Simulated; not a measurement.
# A low-energy model for Te2Ru (1T sheet): bands, U and J

Aim: U, U′ and J for the Ru t2g shell of Te2Ru (1T sheet).

Program: an electronic-structure code. Level of theory: non-magnetic PBEsol, then constrained RPA, plane waves, PAW. Results are calculated unless marked as measured.

### 1. Starting point

The cell holds 3 atoms: 1 Ru and 2 Te. Cell: a = 3.646 Å, b = 3.646 Å, c = 30.489 Å, α = 90.0°, β = 90.0°, γ = 120.0°. Vacuum lies along c.

The structure was relaxed with PBEsol. The structure was generated from a model, not taken from a measurement. The runs that relaxed it are not among those shown. The program's search for lower electronic states was switched off, so nothing shows that the state found is the lowest. Spin-orbit coupling is left out unless a step names it. The default PAW set here is soft_2. Its files were made with PBE. The Coulomb interaction is cut off across the vacuum.

### 2. PBEsol bands and orbital weights

This step: DFT, PBEsol, plane waves, PAW.

The input, input.yaml:

```yaml
crystal:
  lattice:
    - [-2.57838226, 0.0, -2.57838226]
    - [0.0, 2.57838226, 2.57838226]
    - [17.60259385, 17.60259385, -17.60259385]
  atoms:
    - { symbol: Ru, position: [0.0, 0.0, 0.3172382753] }
    - { symbol: Te, position: [0.3333333333, 0.6666666667, 0.3693311097] }
    - { symbol: Te, position: [0.6666666667, 0.3333333333, 0.2651454409] }
  periodic: [true, true, false]
kpoints:
  mp_grid: { grid: [6, 6, 1] }
  band_path:
    path:
      - [0.0, 0.0, 0.0]
      - [0.5, 0.0, 0.0]
      - [0.33333333, 0.33333333, 0.0]
      - [0.0, 0.0, 0.0]
    npoints: 10
hamiltonian:
  xc: pbesol
scf:
  occupations: { method: gaussian, width: 0.08 }
  n_extra_bands: 19
  max_iter: 150
  lower_state_search: "off"
output:
  eigenvalues: true
  forces: true
  stress: true
  fatbands: true
  write_density: true
  write_potential: true
  elf: true
  volumetric_format: npy
```

Run with:

```
$ dft run input.yaml --threads 4 --pin off --max-ram 14745MiB --backend cpu --events-out ev --progress --plain --runs-dir out
```

Numbers of over 12 decimals in the logs are rounded to 6 here.

The log of the run:

```text
scf.n_extra_bands = 19 over 24 filled bands (N_el = 48.0): the run solves 43 bands
Engine: dft, aarch64-unknown-linux-gnu
Pseudopotentials: kind: paw
Pseudopotential: Ru, paw, valence charge 16, recommended cutoff 420 eV (normal), Ru.paw
Pseudopotential: Te, paw, valence charge 16, recommended cutoff 420 eV (normal), Te.paw
Functional definition: PBEsol
  exchange = pbesol_x
  correlation = pbesol_c
Crystal: 3 atoms, lattice volume = 351.069 Å³
Basis set: ecut = 420 eV, 6785 PW (Γ), exchange–correlation on 50×50×432 points (8 copies of the dense FFT grid, shifted against one another)
Bands: 43, of which v1, the nominal top of the filled ones, is band 24 counted from 1 (23 counted from 0)
Symmetry: 12 space group operations
Space group: P-3m1 (ITA 164), of the structure as read, at distance tolerance 7.1e-5 Å
k-points: 7 of 36
Non-local potential: Ru, projectors of the file, l = 0: 3, l = 1: 2, l = 2: 2, l = 3: 1
Non-local potential: Te, projectors of the file, l = 0: 2, l = 1: 2, l = 2: 2, l = 3: 2
PAW form: soft (Blöchl's): semilocal exchange-correlation on the pseudo side does not see the compensation charge
PAW frozen core: Ru, regenerated for the run's functional, and the local potential with it (the file was generated under x = pbe(κ = 0.804, μ = 0.219515), c = pbe(β = 0.066725))
PAW frozen core: Te, regenerated for the run's functional, and the local potential with it (the file was generated under x = pbe(κ = 0.804, μ = 0.219515), c = pbe(β = 0.066725))
PAW one-centre angular grid: Ru, 590 points (default); XC on 64 Gauss nodes
PAW one-centre angular grid: Te, 590 points (default); XC on 64 Gauss nodes
Initial density: superposition of atomic densities (neutral atoms: chi_scale 0, normalization atom), corrected by the library's trained network
Initial wavefunctions: pseudopotential atomic-orbital guess
Functional: x = pbesol(κ = 0.804, μ = 0.123457), c = pbesol(β = 0.046)
SCF iter   1: F=—  HF=-19619.366429 eV  |F-HF|=—  |Δ(HF+E_count)|=         —  Δρ=2.37e-3  dr2=3.36e-2  ethr=1.77e-3  ⟨swp⟩=11.9  Hψ=2178  notcnv=0  defer=65
preconditioner: auto → LDOS  [metal: Δε(μ)=0.094 eV  Ē_g=11.646 eV  σ=0.080 eV  W_gap=0.49  n_scr=18 (ndim 8)  ℏωp=8.9 eV  f_vac=0.761  D(μ)=3.97/eV (n_scr^D=12)  β→1.0]
SCF iter   2: F=—  HF=-19619.361854 eV  |F-HF|=—  |Δ(HF+E_count)|=   4.58e-3  Δρ=1.90e-3  dr2=7.89e-3  ethr=7.00e-5  ⟨swp⟩=3.0  Hψ=641  notcnv=0  defer=88
SCF iter   3: F=—  HF=-19619.359458 eV  |F-HF|=—  |Δ(HF+E_count)|=   2.40e-3  Δρ=4.13e-4  dr2=1.76e-3  ethr=1.64e-5  ⟨swp⟩=3.0  Hψ=480  notcnv=0  defer=88
SCF iter   4: F=—  HF=-19619.359340 eV  |F-HF|=—  |Δ(HF+E_count)|=   1.18e-4  Δρ=2.30e-4  dr2=2.50e-4  ethr=3.67e-6  ⟨swp⟩=3.9  Hψ=468  notcnv=0  defer=88
SCF iter   5: F=—  HF=-19619.359319 eV  |F-HF|=—  |Δ(HF+E_count)|=   2.12e-5  Δρ=7.22e-5  dr2=3.27e-5  ethr=5.21e-7  ⟨swp⟩=3.1  Hψ=480  notcnv=0  defer=88
SCF iter   6: F=—  HF=-19619.359427 eV  |F-HF|=—  |Δ(HF+E_count)|=   1.09e-4  Δρ=1.66e-5  dr2=1.91e-6  ethr=6.82e-8  ⟨swp⟩=1.7  Hψ=275  notcnv=0  defer=88
SCF iter   7: F=—  HF=-19619.359431 eV  |F-HF|=—  |Δ(HF+E_count)|=   3.17e-6  Δρ=6.17e-6  dr2=1.34e-7  ethr=3.98e-9  ⟨swp⟩=3.6  Hψ=486  notcnv=0  defer=88
SCF iter   8: F=-19619.359431 eV  HF=-19619.359431 eV  |F-HF|=1.90e-8  |Δ(HF+E_count)|=   1.85e-8  Δρ=1.70e-6  dr2=9.15e-9  ethr=2.08e-10  ⟨swp⟩=32.1  Hψ=3695  notcnv=0
SCF 1 converged in 8 iterations: F = -19619.359431 eV  dr2 = 9.15e-9
  greatest PAW one-centre occupation: 0.999 electrons in one spin orbital (limit 2), on the Ru atom at site 0 (counted from 0), in its partial waves of l = 0
NSCF: frozen V_eff on 31 k-points
SCF converged after 8 iterations
Free energy (F): -19619.359431 eV
Harris-Foulkes:  -19619.359431 eV  (|F-HF|=1.90e-8)
Internal energy: -19619.345566 eV  (E = F + TS)
E sigma→0 (E₀):  -19619.352498 eV
Entropy (-TS):   -0.013864 eV (-4.621 meV/atom)
Fermi energy:    -4.671691 eV
--- Per-component energies (eV) ---
  E_band       = -1451.221761
  E_kinetic    = 880.061995
  E_local      = -112991.710201  (includes V_loc(G=0)·N_el)
  E_nonlocal   = -267.234754
  E_hartree    = 56180.603783
  E_xc         = -436.282419
  E_vxc        = -447.110130  (∫ρ·V_xc dr)
  E_paw        = -12571.267718  (= ΣΔE_a)
  E_vpaw       = -986.424201  (= ΣTr[D̂ρ^β])
  E_aug_tail   = -0.000562  (compensation charges beyond the density's cutoff)
  E_ewald      = 49585.481381
  E_core_change = 1.002926  (= ΣΔE_core)
  E_smearing   = -0.013864  (= −TS)
  E_closure    = -0.000000  (closes the sum)
  Σ components = -19619.359431   (vs F -19619.359431, Δ=0.00e0)
--- Forces (eV/Å), atoms counted from 1 ---
  atom   1  Ru     0.00000000     0.00000000    -0.00000000
  atom   2  Te     0.00130381     0.00130381    -0.00130381
  atom   3  Te    -0.00130381    -0.00130381     0.00130381
  max |Σ_I F_I| component: 6.51e-19 eV/Å
--- 2D stress c σ (N/m, compression-positive) ---
        0.035897      -0.017949       0.017949
       -0.017949       0.035897       0.017949
        0.017949       0.017949       0.035897
  P = ½ c Tr σ = 0.0538 N/m
--- Band table (eV; the first three rows and the last of 7) ---
  k-point 0: bands = [... 20 lower, -6.3058, -6.2195, -5.7026, -3.6639, -3.6639, -1.1947 (-1.1946°), -1.1947 (-1.1946°), -0.6119 (-0.6140°), ... 15 higher]
  k-point 1: bands = [... 20 lower, -6.5315, -5.9950, -5.6514, -4.3477, -3.7377, -2.8087, -1.6732, -0.1457 (-0.1484°), ... 15 higher]
  k-point 2: bands = [... 20 lower, -6.4563, -6.3983, -6.2437, -4.6679, -4.5113, -2.6050, -1.8522, 0.0057 (0.0057°), ... 15 higher]
  k-point 6: bands = [... 20 lower, -7.6075, -7.6075, -5.5453, -4.8408, -4.8408, -2.9089, -2.9089, 0.3437, ... 15 higher]
  ° read free of the cell's end (the report's vacuum.weakly_bound_levels)
```

Wall time 9.4 s (4 threads of Arm Neoverse V1, shared host); peak memory 0.74 GiB.

In the SCF lines HF is the Harris–Foulkes energy and dr2 the Hartree energy of the density residual, in eV; the loop may stop once dr2 is under the threshold and the program's other checks hold. Hψ counts applications of the Hamiltonian.

Electronic bands along the path, in eV, zero at the Fermi level:

```
  point  band 21  band 22  band 23  band 24  band 25  band 26  band 27  band 28
      Γ    -1.63    -1.55    -1.03     1.01     1.01     3.48     3.48     4.06
halfway    -1.90    -1.50    -1.12     0.11     0.63     1.61     2.84     4.96
      M    -2.02    -1.74    -1.08    -0.71    -0.22     2.57     2.85     4.59
halfway    -2.87    -2.27    -0.86    -0.37    -0.21     1.65     2.47     5.13
      K    -2.94    -2.94    -0.87    -0.17    -0.17     1.76     1.76     5.02
halfway    -2.87    -1.20    -1.16     0.12     0.23     1.52     2.33     5.28
      Γ    -1.63    -1.55    -1.03     1.01     1.01     3.48     3.48     4.06
```

Of the projections kept (Ru 4d, Te 5p), the largest for each band there; the rest of the weight can lie on other orbitals:

```
point     band 21     band 22     band 23     band 24     band 25     band 26     band 27     band 28
    Γ  Ru 4d 0.98  Te 5p 0.98  Ru 4d 0.71  Te 5p 0.99  Te 5p 0.99  Te 5p 0.74  Te 5p 0.74  Te 5p 0.03
    M  Te 5p 0.97  Ru 4d 0.76  Te 5p 0.97  Ru 4d 1.00  Ru 4d 0.85  Te 5p 0.41  Te 5p 0.66  Te 5p 0.22
    K  Te 5p 0.52  Te 5p 0.52  Ru 4d 0.86  Ru 4d 0.70  Ru 4d 0.70  Te 5p 0.46  Te 5p 0.46  Te 5p 0.17
    Γ  Ru 4d 0.98  Te 5p 0.98  Ru 4d 0.71  Te 5p 0.99  Te 5p 0.99  Te 5p 0.74  Te 5p 0.74  Te 5p 0.03
```

ELF in the ca plane at fractional y = 0.000, with atoms of Ru within 0.2 Å of it. It is the smooth field of the valence electrons, not physical close to the nuclei.

Ten even steps from '0' (0.00) to '9' (0.71), each cell a mean:
```
00000000000000000012336878843310000000000000
00000000000000001134543687434432100000000000
00000000000000013566764344357766421000000000
00000000000000247887776433577789853100000000
00000000000001358997666433676789974200000000
00000000000001258997676433576789964100000000
00000000000000135777775333467777642000000000
00000000000000002345653465346654210000000000
00000000000000000013334888633321000000000000
00000000000000000012337946953210000000000000
```
Columns run along c (16.0 Å, from fractional 0.03 to 0.55 of the cell), rows up along a (3.6 Å). Atoms in or near the plane, at fractional coordinates: Ru at (0.32, 0.00).

Electrostatic potential energy in the ca plane at fractional y = 0.000, with atoms of Ru within 0.2 Å of it. With pseudopotentials it is smooth inside the atoms' cores, unlike the true potential.

Values in eV, 6 rows by 16 columns, each cell a mean:
```
  0   0   0   0   0   0  -1  -4 -35 -36  -4  -1   0   0   0   0
  0   0   0   0   0   0  -3  -6 -12 -13  -6  -3   0   0   0   0
  0   0   0   0   0   0  -5 -14  -4  -4 -14  -5   0   0   0   0
  0   0   0   0   0   0  -5 -12  -5  -5 -12  -5   0   0   0   0
  0   0   0   0   0   0  -2  -5 -20 -21  -5  -2   0   0   0   0
  0   0   0   0   0   0  -1  -4 -38 -38  -4  -1   0   0   0   0
```
Columns run along c (16.0 Å, from fractional 0.03 to 0.55 of the cell; values clipped at the 3rd and 97th percentile), rows up along a (3.6 Å). Atoms in or near the plane, at fractional coordinates: Ru at (0.32, 0.00).

### 3. Constrained RPA: Ru t2g + anion p, bands v8 to c1, 6×6×1 mesh, medium accuracy

Constrained RPA screens the interaction with every transition except those inside the target bands, which a later many-body model would treat itself.

This step: constrained RPA on PBEsol, plane waves, PAW.

input.yaml, the sections that differ from step 2:

```yaml
kpoints:
  mp_grid: { grid: [6, 6, 1] }
output:
  crpa:
    kmesh: [6, 6, 1]
    target_bands: [v8, c1]
    projections:
      - { species: Ru, l: d, shell: 4, orbitals: [dxz, dyz, dxy] }
      - { species: Te, l: p, shell: 5 }
  local_orbitals:
    kmesh: [12, 12, 1]
    orbitals:
      - { species: Ru, l: d, shell: 4, orbitals: [dxz, dyz, dxy] }
      - { species: Te, l: p, shell: 5 }
    window: { bands: [v8, c1] }
    seedname: lo
# crystal, hamiltonian, scf: as in step 2
```

The log of the run:

```text
[...]
Crystal: 3 atoms, lattice volume = 351.069 Å³
Basis set: ecut = 420 eV, 6785 PW (Γ)
Bands: 43, of which v1, the nominal top of the filled ones, is band 24 counted from 1 (23 counted from 0)
Symmetry: 12 space group operations
[...]
k-points: 7 of 36
[...]
SCF iter   1: F=—  HF=-19619.366549 eV  |F-HF|=—  |Δ(HF+E_count)|=         —  Δρ=2.37e-3  dr2=3.36e-2  ethr=1.77e-3  ⟨swp⟩=11.9  Hψ=2178  notcnv=0  defer=65
[...]
SCF iter   8: F=-19619.359469 eV  HF=-19619.359469 eV  |F-HF|=3.11e-9  |Δ(HF+E_count)|=   7.38e-9  Δρ=1.63e-6  dr2=8.49e-9  ethr=2.08e-10  ⟨swp⟩=21.4  Hψ=2396  notcnv=0
SCF 1 converged in 8 iterations: F = -19619.359469 eV  dr2 = 8.49e-9
[...]
NSCF: frozen V_eff on 22 k-points
[...]
cRPA screening: q 1/36
cRPA screening: q 2/36
cRPA screening: q 6/36 (q-point 3)
cRPA screening: q 10/36 (q-point 4)
cRPA screening: q 12/36 (q-point 8)
cRPA screening: q 14/36 (q-point 9)
cRPA screening: q 18/36 (q-point 10)
cRPA screening: q 22/36 (q-point 11)
cRPA screening: q 26/36 (q-point 12)
cRPA screening: q 28/36 (q-point 15)
cRPA screening: q 30/36 (q-point 16)
cRPA screening: q 34/36 (q-point 17)
cRPA screening: q 36/36 (q-point 22)
SCF converged after 8 iterations
Free energy (F): -19619.359469 eV
[...]
Internal energy: -19619.345605 eV  (E = F + TS)
E sigma→0 (E₀):  -19619.352537 eV
Entropy (-TS):   -0.013864 eV (-4.621 meV/atom)
Fermi energy:    -4.671675 eV
[...]
--- Band table (eV; the first three rows and the last of 7) ---
  k-point 0: bands = [... 20 lower, -6.3058, -6.2195, -5.7026, -3.6639, -3.6639, -1.1946, -1.1946, -0.6115, ... 15 higher]
  k-point 1: bands = [... 20 lower, -6.5315, -5.9950, -5.6514, -4.3477, -3.7377, -2.8086, -1.6732, -0.1456, ... 15 higher]
  k-point 2: bands = [... 20 lower, -6.4563, -6.3983, -6.2437, -4.6679, -4.5113, -2.6050, -1.8522, 0.0059, ... 15 higher]
  k-point 6: bands = [... 20 lower, -7.6075, -7.6075, -5.5453, -4.8408, -4.8408, -2.9089, -2.9089, 0.3438, ... 15 higher]
  the weakly bound empty levels are not read free of the cell's end (no_gap_told)
--- cRPA (band scheme, projected local orbitals): target bands 17..25 (1-based), 9 Wannier function(s), 6×6×1 mesh, 50 bands' worth read of 55 solved, ecut_chi 136.0 eV, v(q+G=0) probe_charge, pair densities all_electron ---
  bands read: the sum over 50 bands ends inside a degenerate multiplet in 1 slot, whose members it reads at an even weight; the widest, k=0: bands 50 to 51 (counted from 1) at 1/2 each
  χ-basis size per q: N_G = 1212..1298
  window electrons = 16.0000, filled by tetrahedron_uncorrected; constrained ε̄⁻¹(q = 0, 0) head = 0.545454; min gauge Gram eig = 0.2317
  Kanamori averages over each shell's own Wannier functions (sites counted from 0, functions from 1):
  Each shell's averages of U are screened by what lies outside the whole window alone: parameters of one model of all the shells.
    Site 0, 4D, 3 of 5 d orbitals (Wannier functions 1, 2, 3; wannier90's mr 2, 3, 5):
      screened: U = 3.3216 eV, U' = 2.4945 eV, J = 0.4004 eV
      screened, to within: U = 8.9e-3 eV, U' = 8.9e-3 eV, J = 6.7e-4 eV
      bare: V = 14.5247 eV, V' = 13.3585 eV, J = 0.5687 eV
    Site 1, 5P, 3 of 3 p orbitals (Wannier functions 4, 5, 6; wannier90's mr 1, 2, 3):
      screened: U = 2.9158 eV, U' = 2.1481 eV, J = 0.2283 eV
      screened, to within: U = 6.0e-3 eV, U' = 6.0e-3 eV, J = 6.9e-4 eV
      bare: V = 9.3183 eV, V' = 7.6664 eV, J = 0.4049 eV
    Site 2, 5P, 3 of 3 p orbitals (Wannier functions 7, 8, 9; wannier90's mr 1, 2, 3):
      screened: U = 2.9158 eV, U' = 2.1481 eV, J = 0.2283 eV
      screened, to within: U = 6.0e-3 eV, U' = 6.0e-3 eV, J = 6.9e-4 eV
      bare: V = 9.3183 eV, V' = 7.6664 eV, J = 0.4049 eV
  Hermiticity witness max|P − P†| over intra, direct and exchange elements: 2.04e-14 eV (screened), 5.92e-17 eV (bare)
  Reality witness max|Im| over intra, direct and exchange elements: 2.65e-12 eV (screened), 1.09e-11 eV (bare)
```

It took 12 min on 4 threads; peak memory 2.2 GiB; 47 min of CPU time.

This step gave:

```yaml
u: 3.322 eV
u_prime_inter_orbital: 2.494 eV
j: 0.4004 eV
bare_v: 14.52 eV
bare_j: 0.5687 eV
stated_bound_on_u: 0.008831 eV
u_over_bare_v: 0.2287
electrons_in_the_window: 16
head_of_the_constrained_inverse_dielectric_matrix: 0.5455
least_eigenvalue_of_the_projection_s_overlap: 0.2317
target_functions: 9
bands_in_the_sums: 50
r_m_s_miss_of_the_model_bands: 0.003970 eV
width_of_the_target_bands: 7.001 eV
weight_of_the_projected_orbitals_in_the_window: 0.9507
```

On the Ru t2g shell, screening brings the on-site interaction from 14.5 eV down to U = 3.32 eV.

Kanamori averages over each shell's functions. Crpa shells, by row:

```
site  element  shell  orbitals  U (eV)  U' (eV)  J (eV)  bare V (eV)  bare V' (eV)  bare J (eV)  bound on U (eV)
   1       Ru     4D         3   3.322    2.494  0.4004        14.52         13.36       0.5687         0.008831
   2       Te     5P         3   2.916    2.148  0.2283        9.318         7.666       0.4049         0.005919
   3       Te     5P         3   2.916    2.148  0.2283        9.318         7.666       0.4049         0.005919
```

Projected local orbitals of the target window. Electronic bands along the path, in eV, zero at the Fermi level; # counts the bands kept:

```
  point     #5     #6     #7     #8     #9
      Γ  -1.63  -1.55  -1.03   1.01   1.01
halfway  -1.90  -1.50  -1.12   0.11   0.63
      M  -2.02  -1.74  -1.08  -0.71  -0.22
halfway  -2.87  -2.27  -0.86  -0.37  -0.21
      K  -2.94  -2.94  -0.87  -0.17  -0.17
halfway  -2.87  -1.20  -1.16   0.12   0.23
      Γ  -1.63  -1.55  -1.03   1.01   1.01
```

The same for Kohn-Sham, solved directly:

```
point     #5     #6     #7     #8     #9
    Γ  -1.63  -1.55  -1.03   1.01   1.01
    M  -2.02  -1.74  -1.08  -0.71  -0.22
    K  -2.94  -2.94  -0.87  -0.17  -0.17
    Γ  -1.63  -1.55  -1.03   1.01   1.01
```

The first set of electronic bands as a text plot (rows in eV):

```
    0.9 |*********                                       ********
    0.6 |   **    **                                       **
    0.3 |     ****  **                              *******
    0.0 |         ********                 ***********
   -0.3 |               **************************
   -0.6 |                 *********          **
   -0.9 |     ****             **************  *****  *****
   -1.2 |*******  **      *****                     *************
   -1.5 |***    **********                        **         ****
   -1.8 |**********************                            ******
   -2.0 |   **          ***********            ***         **
   -2.3 |     **                ** **        **          **
   -2.6 |                         *  ***   **         ***
   -2.9 |       **                 **********       **
   -3.2 |       ****                  *********   **
   -3.5 |*******  ********************       *****    ***********
   -3.8 |   **        **            *             **       **
   -4.1 |     ****  **               *       **     **   **
   -4.4 |         **  **              **   **     *******
   -4.7 |       **  **  ****************************     **
   -5.0 |   ****      **                ***    ***         **
   -5.3 |***                         ***   ****              ****
   -5.6 |               **         **
   -5.8 |                 *********
         Γ                   M           K                      Γ
```

Onsite levels, by row:

```
orbital  level less Fermi level (eV)
Ru1 dxz                       -1.538
Ru1 dyz                       -1.538
Ru1 dxy                       -1.538
 Te2 pz                       -2.827
 Te2 px                       -2.827
 Te2 py                       -2.827
 Te3 pz                       -2.827
 Te3 px                       -2.827
 Te3 py                       -2.827
```

Largest distinct elements between sites. Hoppings, by row:

```
   from       to     cell  distance (Å)   t (eV)
 Te3 pz   Te2 pz   1 -1 0         5.274   0.9095
 Te3 pz  Ru1 dxz    0 0 0         2.637   0.7258
 Te3 pz   Te2 pz    1 0 0         3.811   0.3645
 Te2 px   Te2 py  -1 -1 0         3.646  -0.3416
Ru1 dxy  Ru1 dxy    1 1 0         3.646  -0.3367
 Te2 py   Te2 py  -1 -1 0         3.646    0.331
 Te2 pz   Te2 py    0 1 0         3.646   0.1538
 Te3 px  Ru1 dxz   -1 0 0         5.792   0.1066
 Te2 py   Te3 py  -2 -2 0         8.228    0.096
Ru1 dxy   Te3 pz    0 1 0           4.5  -0.0847
 Te2 pz   Te2 pz    1 1 0         3.646  -0.0833
Ru1 dxz  Ru1 dxz  -1 -1 0         3.646   0.0818
```

(Part 1 of 2 ends here.)

[Paths, hosts, dates, memory and timing lines, banners, echoed tables and standing remarks are left out of the program output.]

[Logs are printed without paths, hosts, clocks, repeated set-up lines and the standing remarks that a program may print on its own settings, such as how far it seeks lower states.]

[Runs of the session that timed out or met a known fault of the program may be left out.]

[Hosts, paths, dates, database ids (printed as entryN), source tags and the programs' standing remarks are cut or masked in the printed files.]
